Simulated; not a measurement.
# Dielectric response of CaF2 (111) films, part 2 of 5

Wanted: ε of fluorite CaF2 (111) by finite fields on slabs, and the band edges against the vacuum where run.

Plane-wave DFT, PBE, built-in PAW (the session's first sound run).

So far, gap on the k-mesh (eV): step 2 (relaxing the slab, 6 atoms, units 2) 6.62.

## (3) Atoms held, 6 atoms, units 2, field 0.1 V/Å

A sawtooth potential applies the field, turning back in the middle of the vacuum. With the dipole correction the typed value is the field outside the slab. The induced dipole is small, so the SCF threshold is tight.

File input.yaml:

```yaml
crystal:
  lattice:
    - [3.8608030283, -2.9e-09, 0.0]
    - [-1.9304015116, 3.3435535029, 0.0]
    - [0.0, 0.0, 22.7284987047]
  atoms:
    - { symbol: F, position: [0.6666666667, 0.3333333333, 0.3935778044] }
    - { symbol: Ca, position: [0.3333333333, 0.6666666667, 0.4299850727] }
    - { symbol: F, position: [0.0, 0.0, 0.4659356524] }
    - { symbol: F, position: [0.3333333333, 0.6666666667, 0.5340643444] }
    - { symbol: Ca, position: [0.0, 0.0, 0.5700149295] }
    - { symbol: F, position: [0.6666666667, 0.3333333333, 0.6064221966] }
kpoints:
  mp_grid: { grid: [12, 12, 1] }
hamiltonian:
  xc: pbe
scf:
  occupations: { method: fixed }
  convergence: { dr2_threshold: 1.0e-10 }
efield:
  axis: 3
  dipole_correction: true
  ramp_position: 0.9422
  ramp_width: 0.1155
  amplitude: 0.1
output:
  write_potential: true
  write_density: true
  volumetric_format: npy
```

Run with:

```
dft run input.yaml --threads 4 --pin off --max-ram 12288MiB --backend cpu --events-out ev --progress --plain --runs-dir out
```

Numbers of over 12 decimals in the logs are rounded to 6 here.

The program printed:

```text
[...]
Crystal: 6 atoms, lattice volume = 293.398 Å³
Basis set: ecut = 420 eV, 5787 PW (Γ)
Bands: 30, of which v1, the nominal top of the filled ones, is band 24 counted from 1 (23 counted from 0)
Symmetry: 6 space group operations
k-points: 19 of 144 (time reversal used)
[...]
SCF iter   1: F=—  HF=-6882.315414 eV  |F-HF|=—  |Δ(HF+E_count)|=         —  Δρ=6.03e-2  dr2=1.09e1  ethr=3.10e-3  p=0.049 e·Å  D=3.01e-2 V/Å  ΔV_dip=-0.68 eV  dr2_dipole=6.38e-4  V_vac-E_F(+/−)=14.22/12.96 eV  ⟨swp⟩=6.8  Hψ=2422  notcnv=0  defer=69
[...]
SCF iter  12: F=-6879.061351 eV  HF=-6879.061351 eV  |F-HF|=5.28e-11  |Δ(HF+E_count)|=  1.33e-10  Δρ=1.29e-7  dr2=1.31e-11  ethr=1.00e-12  p=0.027 e·Å  D=1.65e-2 V/Å  ΔV_dip=-0.38 eV  dr2_dipole=2.59e-15  V_vac-E_F(+/−)=8.81/7.25 eV  ⟨swp⟩=23.7  Hψ=3432  notcnv=0
SCF 1 converged in 12 iterations: F = -6879.061351 eV  dr2 = 1.31e-11
[...]
SCF converged after 12 iterations
[...]
Free energy (F): -6879.061351 eV
[...]
Internal energy: -6879.061351 eV  (E = F + TS)
E sigma→0 (E₀):  -6879.061351 eV
Fermi energy:    -4.864456 eV
Dipole field:    D = 0.016516 V/Å  (p = 0.026779 e·Å, saw-weighted, corrected)
Work function:   not extracted (applied field tilts the vacuum); planar V_es + V_field profile in the machine report
[...]
--- Band table (eV; the first three rows and the last of 19) ---
  k-point 0: bands = [... 20 lower, -5.3170, -5.1426, -5.0764, -5.0764, 1.6319, 2.1759, 2.9357, 3.7325, ... 2 higher]
  k-point 1: bands = [... 20 lower, -5.3220, -5.1221, -5.0832, -5.0760, 1.7461, 2.2724, 3.0313, 3.7561, ... 2 higher]
  k-point 2: bands = [... 20 lower, -5.2864, -5.1075, -5.1064, -5.0279, 2.0591, 2.5485, 3.3135, 3.6774, ... 2 higher]
  k-point 18: bands = [... 20 lower, -5.1819, -5.1466, -5.1115, -4.8981, 3.5070, 3.7413, 3.8477, 4.0739, ... 2 higher]
```

Elapsed: 6.1 s, on 4 threads of Arm Neoverse V1, shared host; peak memory 0.6 GiB.

This step gave:

```
gap on the k-mesh       : 6.496 eV
dipole along the normal : 0.02678 e·Å
```

The dipole is 0.0268 e·Å, and the gap on the mesh 6.496 eV.

## (4) Atoms held, 6 atoms, units 2, field -0.1 V/Å

input.yaml: that of step 3 with these lines changed.

```diff
@@ -24,3 +24,3 @@
   ramp_width: 0.1155
-  amplitude: 0.1
+  amplitude: -0.1
 output:
```

The program printed:

```text
[...]
Crystal: 6 atoms, lattice volume = 293.398 Å³
Basis set: ecut = 420 eV, 5787 PW (Γ)
Bands: 30, of which v1, the nominal top of the filled ones, is band 24 counted from 1 (23 counted from 0)
Symmetry: 6 space group operations
k-points: 19 of 144 (time reversal used)
[...]
k-point 0: bands = [... 20 lower, -5.3172, -5.1428, -5.0766, -5.0766, 1.6317, 2.1757, 2.9359, 3.7325, ... 2 higher]
  k-point 1: bands = [... 20 lower, -5.3222, -5.1223, -5.0834, -5.0762, 1.7459, 2.2722, 3.0315, 3.7560, ... 2 higher]
  k-point 2: bands = [... 20 lower, -5.2865, -5.1077, -5.1065, -5.0281, 2.0589, 2.5484, 3.3137, 3.6772, ... 2 higher]
  k-point 18: bands = [... 20 lower, -5.1821, -5.1468, -5.1117, -4.8983, 3.5068, 3.7411, 3.8475, 4.0738, ... 2 higher]
[key lines of the parts left out:]
SCF converged after 12 iterations
Free energy (F): -6879.061351 eV
Fermi energy:    -4.864645 eV
Dipole field:    D = -0.016515 V/Å  (p = -0.026778 e·Å, saw-weighted, corrected)
```

Wall time 6 s (4 threads); peak memory 0.6 GiB; 23 s of CPU time.

The dipole is -0.0268 e·Å, and the gap on the mesh 6.496 eV.

## (5) Response with the atoms held, 6 atoms, units 2

This step: plane-wave DFT, PBE, built-in PAW; response to a field along the normal, atoms held.

The two fields give this film's response with the atoms held: the electronic part.

Numbers from this step:

```
equivalent conductor thickness p/(ε₀AE) : 3.754 Å
distance between the outer atoms        : 4.838 Å
thickness                               : 6.305 Å
```

Local field over the applied field, running mean. From the potentials at -0.1 and 0.1 V/Å; running mean over 3.152 Å, taken twice. Local field over applied field against z:

z (Å), local field over applied field and a bar from the least value:
```
      4.0      0.918 ##########################
      4.5      0.997 ##############################
      5.0      0.994 ##############################
      5.5      0.983 #############################
      6.0      0.960 ############################
      6.5      0.924 ##########################
      7.0      0.871 #######################
      7.5      0.804 ####################
      8.0      0.728 ################
      8.5      0.650 ###########
      9.0      0.578 ########
      9.5      0.520 #####
     10.0      0.478 ##
     10.5      0.451 #
     11.0      0.437 
     11.5      0.435 
     12.0      0.444 
     12.5      0.464 ##
     13.0      0.499 ###
     13.5      0.549 ######
     14.0      0.616 ##########
     14.5      0.692 ##############
     15.0      0.770 ##################
     15.5      0.842 ######################
     16.0      0.902 #########################
     16.5      0.946 ###########################
     17.0      0.974 #############################
     17.5      0.990 ##############################
     18.0      0.997 ##############################
     18.5      0.975 #############################
```

The induced electron density oscillates, so the rows of the table below give means over windows of 0.5 Å about each position, cut where the curve ends. Its maxima inside the range that stand out by 2 % of the span (Å: e/Å³ per V/Å): 8.24: 0.00246, 9.09: 0.00213, 9.80: 5.7e-5, 10.80: 3.4e-4, 11.51: 1.8e-4, 12.36: 0.00178, 13.07: 6.1e-5, 13.92: -9.2e-4. Its minima: 8.81: 9.3e-4, 9.66: -6.1e-5, 10.37: -0.00178, 11.22: -1.8e-4, 11.93: -3.4e-4, 12.93: -5.8e-5, 13.64: -0.00213, 14.49: -0.00246.

Electrons, planar mean, per unit field. Induced electron density against z; means over each step:

| z (Å) | induced electron density (e/Å³ per V/Å) |
| --- | --- |
| 4.0 | 1.9e-7 |
| 4.5 | 6.0e-7 |
| 5.0 | 2.3e-6 |
| 5.5 | 8.8e-6 |
| 6.0 | 3.1e-5 |
| 6.5 | 1.1e-4 |
| 7.0 | 3.3e-4 |
| 7.5 | 9.3e-4 |
| 8.0 | 0.00197 |
| 8.5 | 0.00185 |
| 9.0 | 0.00159 |
| 9.5 | 3.9e-4 |
| 10.0 | -3.9e-4 |
| 10.5 | -0.00114 |
| 11.0 | 3.4e-5 |
| 11.5 | 4.3e-5 |
| 12.0 | 3.3e-4 |
| 12.5 | 0.00110 |
| 13.0 | -1.4e-5 |
| 13.5 | -0.00136 |
| 14.0 | -0.00139 |
| 14.5 | -0.00227 |
| 15.0 | -0.00137 |
| 15.5 | -5.5e-4 |
| 16.0 | -1.8e-4 |
| 16.5 | -5.6e-5 |
| 17.0 | -1.6e-5 |
| 17.5 | -4.3e-6 |
| 18.0 | -1.1e-6 |
| 18.5 | -2.9e-7 |

By hand: between -0.1 and 0.1 V/Å the dipole changes by 0.05356 e·Å, a slope of 0.2678 e·Å²/V. A perfect conductor of thickness t has p = ε₀AEt, so t = 180.95 × 0.2678 / 12.909 = 3.75 Å (e/ε₀ = 180.95 V·Å, A in Å²).

The induced dipole is that of a conductor 3.75 Å thick.

## (6) Relaxing in the field, 6 atoms, field 0.05 V/Å

This step: plane-wave DFT, PBE, built-in PAW.

Now the atoms may follow the field. A weak field makes forces of meV/Å to tens of meV/Å, so the force tolerance is set well below the usual one.

input.yaml: that of step 4 with these lines changed.

```diff
@@ -22,5 +22,8 @@
   dipole_correction: true
-  ramp_position: 0.9422
-  ramp_width: 0.1155
-  amplitude: -0.1
+  ramp_position: 0.97
+  ramp_width: 0.06
+  amplitude: 0.05
+relax:
+  f_tol: 0.0006
+  max_steps: 70
 output:
```

The program printed:

```text
[...]
Crystal: 6 atoms, lattice volume = 293.398 Å³
Basis set: ecut = 420 eV, 5787 PW (Γ), exchange–correlation on 54×54×320 points (8 copies of the dense FFT grid, shifted against one another)
Bands: 30, of which v1, the nominal top of the filled ones, is band 24 counted from 1 (23 counted from 0)
Symmetry: 6 space group operations
k-points: 19 of 144 (time reversal used)
[...]
SCF iter   1: F=—  HF=-6882.313800 eV  |F-HF|=—  |Δ(HF+E_count)|=         —  Δρ=6.03e-2  dr2=1.09e1  ethr=3.10e-3  p=0.024 e·Å  D=1.51e-2 V/Å  ΔV_dip=-0.34 eV  dr2_dipole=1.60e-4  V_vac-E_F(+/−)=13.96/13.27 eV  ⟨swp⟩=6.8  Hψ=2421  notcnv=0  defer=69
[...]
SCF iter  12: F=-6879.059946 eV  HF=-6879.059946 eV  |F-HF|=5.46e-12  |Δ(HF+E_count)|=  9.73e-11  Δρ=1.18e-7  dr2=1.16e-11  ethr=1.00e-12  p=0.013 e·Å  D=8.26e-3 V/Å  ΔV_dip=-0.19 eV  dr2_dipole=1.24e-15  V_vac-E_F(+/−)=8.50/7.65 eV  ⟨swp⟩=6.1  Hψ=2739  notcnv=0
SCF 1 converged in 12 iterations: F = -6879.059946 eV  dr2 = 1.16e-11
[...]
relax step   1: F+E_penalty+E_count = -6879.05994552 eV  Δ(F+E_penalty+E_count) = +0.000e0 eV  max|allowed force component| = 4.982e-2 eV/Å  Δτ_max = 0.0000 Å  (12 SCF iters, accepted)
[...]
SCF iter   8: F=-6879.060120 eV  HF=-6879.060120 eV  |F-HF|=4.18e-11  |Δ(HF+E_count)|=  2.27e-10  Δρ=1.42e-7  dr2=1.82e-11  ethr=1.00e-12  p=0.026 e·Å  D=1.63e-2 V/Å  ΔV_dip=-0.37 eV  dr2_dipole=5.17e-13  V_vac-E_F(+/−)=8.42/7.76 eV  ⟨swp⟩=7.0  Hψ=2902  notcnv=0
SCF 2 converged in 8 iterations: F = -6879.060120 eV  dr2 = 1.82e-11
relax step   2: F+E_penalty+E_count = -6879.06012017 eV  Δ(F+E_penalty+E_count) = -1.746e-4 eV  max|allowed force component| = 2.232e-2 eV/Å  Δτ_max = 0.0058 Å  (8 SCF iters, accepted)
SCF iter   1: F=—  HF=-6879.060143 eV  |F-HF|=—  |Δ(HF+E_count)|=         —  Δρ=7.26e-5  dr2=5.23e-5  ethr=1.45e-6  p=0.026 e·Å  D=1.63e-2 V/Å  ΔV_dip=-0.37 eV  dr2_dipole=1.82e-5  V_vac-E_F(+/−)=8.42/7.76 eV  ⟨swp⟩=3.9  Hψ=1252  notcnv=0  defer=76
[...]
SCF iter   7: F=-6879.060175 eV  HF=-6879.060175 eV  |F-HF|=2.00e-11  |Δ(HF+E_count)|=  1.48e-10  Δρ=1.63e-7  dr2=3.04e-11  ethr=1.00e-12  p=0.022 e·Å  D=1.38e-2 V/Å  ΔV_dip=-0.31 eV  dr2_dipole=3.46e-14  V_vac-E_F(+/−)=8.45/7.73 eV  ⟨swp⟩=6.9  Hψ=2886  notcnv=0
SCF 3 converged in 7 iterations: F = -6879.060175 eV  dr2 = 3.04e-11
relax step   3: F+E_penalty+E_count = -6879.06017471 eV  Δ(F+E_penalty+E_count) = -5.454e-5 eV  max|allowed force component| = 2.140e-3 eV/Å  Δτ_max = 0.0022 Å  (7 SCF iters, accepted)
[...]
relax step   4: F+E_penalty+E_count = -6879.06017524 eV  Δ(F+E_penalty+E_count) = -5.308e-7 eV  max|allowed force component| = 9.196e-4 eV/Å  Δτ_max = 0.0002 Å  (5 SCF iters, accepted)
SCF iter   1: F=—  HF=-6879.060176 eV  |F-HF|=—  |Δ(HF+E_count)|=         —  Δρ=8.23e-6  dr2=2.89e-7  ethr=7.99e-9  p=0.022 e·Å  D=1.38e-2 V/Å  ΔV_dip=-0.31 eV  dr2_dipole=1.16e-9  V_vac-E_F(+/−)=8.45/7.73 eV  ⟨swp⟩=2.1  Hψ=1113  notcnv=0  defer=76
[...]
SCF iter   5: F=-6879.060175 eV  HF=-6879.060175 eV  |F-HF|=5.64e-11  |Δ(HF+E_count)|=  1.52e-10  Δρ=1.49e-7  dr2=3.69e-11  ethr=1.00e-12  p=0.022 e·Å  D=1.38e-2 V/Å  ΔV_dip=-0.31 eV  dr2_dipole=9.19e-17  V_vac-E_F(+/−)=8.45/7.73 eV  ⟨swp⟩=7.0  Hψ=2917  notcnv=0
SCF 5 converged in 5 iterations: F = -6879.060175 eV  dr2 = 3.69e-11
relax step   5: F+E_penalty+E_count = -6879.06017545 eV  Δ(F+E_penalty+E_count) = -2.108e-7 eV  max|allowed force component| = 2.139e-4 eV/Å  Δτ_max = 0.0002 Å  (5 SCF iters, accepted)
NSCF: frozen V_eff on 19 k-points
the search or the solves at the SCF's close may have found levels that the self-consistency loop had missed (the run counts none). By its estimate they hold under 1e-12 electrons; where the run keeps them, the occupations were computed again with them
the band table was solved once a step of the walk had ended and its energy, with any forces and stress, was formed, with the checks that follow a solve (3999 applications of the Hamiltonian). They found nothing against the state; the energy, forces and stress were not computed again (output.eigenvalues in the input reference)
[...]
SCF converged after 5 iterations
[...]
Free energy (F): -6879.060175 eV
[...]
Internal energy: -6879.060175 eV  (E = F + TS)
E sigma→0 (E₀):  -6879.060175 eV
Fermi energy:    -4.902146 eV
Dipole field:    D = 0.013827 V/Å  (p = 0.022420 e·Å, saw-weighted, corrected)
Work function:   not extracted (applied field tilts the vacuum); planar V_es + V_field profile in the machine report
[...]
--- Forces (eV/Å), atoms counted from 1 ---
  atom   1  F      0.00000000     0.00000000    -0.00007799
  atom   2  Ca    -0.00000000    -0.00000000    -0.00009541
  atom   3  F     -0.00000000     0.00000000    -0.00001039
  atom   4  F      0.00000000     0.00000000     0.00021348
  atom   5  Ca     0.00000000     0.00000000     0.00001547
  atom   6  F     -0.00000000     0.00000000    -0.00004764
  max |Σ_I F_I| component: 2.48e-6 eV/Å
--- Band table (eV; the first three rows and the last of 19) ---
  k-point 0: bands = [... 20 lower, -5.2882, -5.1932, -5.1100, -5.1100, 1.7091, 2.1170, 3.1608, 3.7601, ... 2 higher]
  k-point 1: bands = [... 20 lower, -5.2899, -5.1586, -5.1149, -5.1125, 1.8298, 2.2061, 3.2581, 3.7785, ... 2 higher]
  k-point 2: bands = [... 20 lower, -5.2520, -5.1349, -5.1210, -5.0729, 2.1594, 2.4630, 3.5364, 3.7035, ... 2 higher]
  k-point 18: bands = [... 20 lower, -5.1741, -5.1628, -5.1141, -4.9375, 3.5067, 3.8077, 3.8087, 4.1087, ... 2 higher]
--- Relaxed structure (5 steps of the walk, 5 accepted, 0 SCFs on fresh bases) ---
  F+E_penalty+E_count = -6879.06017545 eV   max|allowed force component| = 2.139e-4 eV/Å
  atoms:
    - { symbol: F, position: [0.666667, 0.333333, 0.393412] }
    - { symbol: Ca, position: [0.333333, 0.666667, 0.430095] }
    - { symbol: F, position: [0, 0, 0.465891] }
    - { symbol: F, position: [0.333333, 0.666667, 0.534070] }
    - { symbol: Ca, position: [0, 0, 0.570173] }
    - { symbol: F, position: [0.666667, 0.333333, 0.606359] }
```

It took 15 s on 4 threads; peak memory 0.58 GiB.

Hardly anything moved in the relaxation; the energy changed by under 0.2 meV an atom.

This step gave:

```yaml
gap_on_the_k_mesh: 6.611 eV
dipole_along_the_normal: 0.02242 e·Å
```

The relaxation took 5 steps and lowered the energy by 2.3e-4 eV; the largest force on the free atoms ends at 2.1e-4 eV/Å.

The dipole is 0.0224 e·Å, and the gap on the mesh 6.611 eV.

## (7) Field on, atoms free, 6 atoms, field -0.05 V/Å

The opposite sign, again from the field-free geometry; the difference of the two cancels what relaxes without a field.

input.yaml: that of step 6 with these lines changed.

```diff
@@ -24,3 +24,3 @@
   ramp_width: 0.06
-  amplitude: 0.05
+  amplitude: -0.05
 relax:
```

The program printed:

```text
[...]
Crystal: 6 atoms, lattice volume = 293.398 Å³
Basis set: ecut = 420 eV, 5787 PW (Γ), exchange–correlation on 54×54×320 points (8 copies of the dense FFT grid, shifted against one another)
Bands: 30, of which v1, the nominal top of the filled ones, is band 24 counted from 1 (23 counted from 0)
Symmetry: 6 space group operations
k-points: 19 of 144 (time reversal used)
[...]
F+E_penalty+E_count = -6879.06017545 eV   max|allowed force component| = 2.141e-4 eV/Å
  atoms:
    - { symbol: F, position: [0.666667, 0.333333, 0.393641] }
    - { symbol: Ca, position: [0.333333, 0.666667, 0.429827] }
    - { symbol: F, position: [0, 0, 0.465930] }
    - { symbol: F, position: [0.333333, 0.666667, 0.534109] }
    - { symbol: Ca, position: [0, 0, 0.569905] }
    - { symbol: F, position: [0.666667, 0.333333, 0.606588] }
[key lines of the parts left out:]
SCF converged after 5 iterations
Free energy (F): -6879.060175 eV
Fermi energy:    -4.902146 eV
Dipole field:    D = -0.013827 V/Å  (p = -0.022420 e·Å, saw-weighted, corrected)
```

Wall time 15 s (4 threads); peak memory 0.58 GiB.

No atom moved by 0.005 Å in the relaxation.

The relaxation took 5 steps and lowered the energy by 2.3e-4 eV; the largest force on the free atoms ends at 2.1e-4 eV/Å.

The dipole is -0.0224 e·Å, and the gap on the mesh 6.611 eV.

## (8) Response with the atoms relaxed, 6 atoms, units 2

This step: plane-wave DFT, PBE, built-in PAW; response to a field along the normal, atoms relaxed.

The two relaxed runs give the static response.

This step gave:

| Property | Result |
| --- | --- |
| equivalent conductor thickness p/(ε₀AE) | 6.286 Å |
| distance between the outer atoms | 4.840 Å |

Local field over the applied field, running mean. From the potentials at -0.05 and 0.05 V/Å; running mean over 3.152 Å, taken twice. Local field over applied field against z:

z (Å), local field over applied field and a bar:
```
      4.0      0.999 ##############################
      4.5      0.998 ##############################
      5.0      0.991 ##############################
      5.5      0.961 #############################
      6.0      0.942 ############################
      6.5      0.924 ############################
      7.0      0.819 ########################
      7.5      0.669 ###################
      8.0      0.527 ###############
      8.5      0.412 ###########
      9.0      0.302 #######
      9.5      0.152 ###
     10.0      0.081 
     10.5      0.069 
     11.0      0.076 
     11.5      0.083 
     12.0      0.071 
     12.5      0.071 
     13.0      0.106 #
     13.5      0.234 #####
     14.0      0.367 ##########
     14.5      0.468 #############
     15.0      0.603 #################
     15.5      0.751 ######################
     16.0      0.887 ##########################
     16.5      0.940 ############################
     17.0      0.948 ############################
     17.5      0.980 #############################
     18.0      0.996 ##############################
     18.5      0.999 ##############################
```

The induced dipole is that of a conductor 6.29 Å thick.

[end of part 2 of 5]

[Logs are printed without paths, hosts, clocks, repeated set-up lines and the standing remarks that a program may print on its own settings, such as how far it seeks lower states.]

[Hosts, paths, dates, database ids (printed as entryN), source tags and the programs' standing remarks are cut or masked in the printed files.]

[Maps of the electrostatic potential energy from the program leave out the sawtooth potential of an applied field or a dipole correction, so their vacuum need not be flat; planar profiles and work functions include it.]
